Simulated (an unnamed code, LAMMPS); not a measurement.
## Finding the fault: Ca2+ BF4- in ethyl methyl carbonate and gamma-butyrolactone at 300 K (132 atoms)

Program: the unnamed code. The cell: 28 C, 19 O, 52 H, 6 B, 24 F and 3 Ca.

The input, input.yaml:

```yaml
crystal:
  lattice:
    - [11.71366, 0.0, 0.0]
    - [0.0, 11.71366, 0.0]
    - [0.0, 0.0, 11.71366]
  atoms:
    - { symbol: Cx, position: [0.81515, 0.02354, 0.52857] }
    - { symbol: C, position: [0.93452, 0.05049, 0.50196] }
    - { symbol: O, position: [0.93607, 0.12829, 0.40821] }
    - { symbol: C, position: [0.03867, 0.13762, 0.36161] }
    - { symbol: O, position: [0.11717, 0.08347, 0.39507] }
    - { symbol: O, position: [0.0256, 0.20823, 0.26868] }
    - { symbol: C, position: [0.1322, 0.21925, 0.21007] }
    - { symbol: H, position: [0.78084, 0.0891, 0.58822] }
    - { symbol: H, position: [0.81258, 0.9427, 0.57415] }
    - { symbol: H, position: [0.76339, 0.02046, 0.45342] }
    - { symbol: H, position: [0.98559, 0.07818, 0.57136] }
    - { symbol: H, position: [0.96814, 0.96908, 0.4714] }
    - { symbol: H, position: [0.114, 0.26533, 0.13495] }
    - { symbol: H, position: [0.16472, 0.13716, 0.19227] }
    - { symbol: H, position: [0.199, 0.26393, 0.2566] }
    - { symbol: C, position: [0.63871, 0.32385, 0.18293] }
    - { symbol: C, position: [0.73584, 0.27238, 0.24516] }
    - { symbol: O, position: [0.78982, 0.35817, 0.31304] }
    [... 108 atom lines left out ...]
    - { symbol: F, position: [0.84959, 0.04307, 0.92163] }
    - { symbol: F, position: [0.6827, 0.00954, 0.80955] }
    - { symbol: F, position: [0.67346, 0.11317, 0.95209] }
    - { symbol: Ca, position: [0.26123, 0.9452, 0.38242] }
    - { symbol: Ca, position: [0.48736, 0.09806, 0.8771] }
    - { symbol: Ca, position: [0.29967, 0.62287, 0.7079] }
kpoints:
  mp_grid: { grid: [1, 1, 1] }
hamiltonian:
  xc: pbe
  dispersion: d4
scf:
  occupations: { method: fixed }
  max_iter: 50
output:
  forces: true
```

Started as:

```bash
$ dft run input.yaml --threads 8 --pin off --max-ram 15872MiB --backend cpu --events-out ev --progress --plain --runs-dir out
```

The program printed:

```text
Error: YAML parse error: error: line 7 column 17: `Cx` is not an element symbol (H … Og, case-exact)
 --> <input>:7:17
  |
5 |     - [0.0, 0.0, 11.71366]
6 |   atoms:
7 |     - { symbol: Cx, position: [0.81515, 0.02354, 0.52857] }
  |                 ^ `Cx` is not an element symbol (H … Og, case-exact)
8 |     - { symbol: C, position: [0.93452, 0.05049, 0.50196] }
9 |     - { symbol: O, position: [0.93607, 0.12829, 0.40821] }
  |
```

Run time: 0.02 s. Hardware: 8 threads of Intel Xeon at 2.80GHz (Skylake/Cascade Lake), shared host; peak memory 0.027 GiB.

What is at fault here, and what would mend it?

An unknown element: crystal.atoms[0].symbol = "Cx".

The fix is to type the element's symbol rightly.

The program refused it before any cycle.

[Logs are printed without paths, hosts, clocks, repeated set-up lines and the standing remarks that a program may print on its own settings, such as how far it seeks lower states.]

[Hosts, paths, dates, database ids (printed as entryN), source tags and the programs' standing remarks are cut or masked in the printed files.]
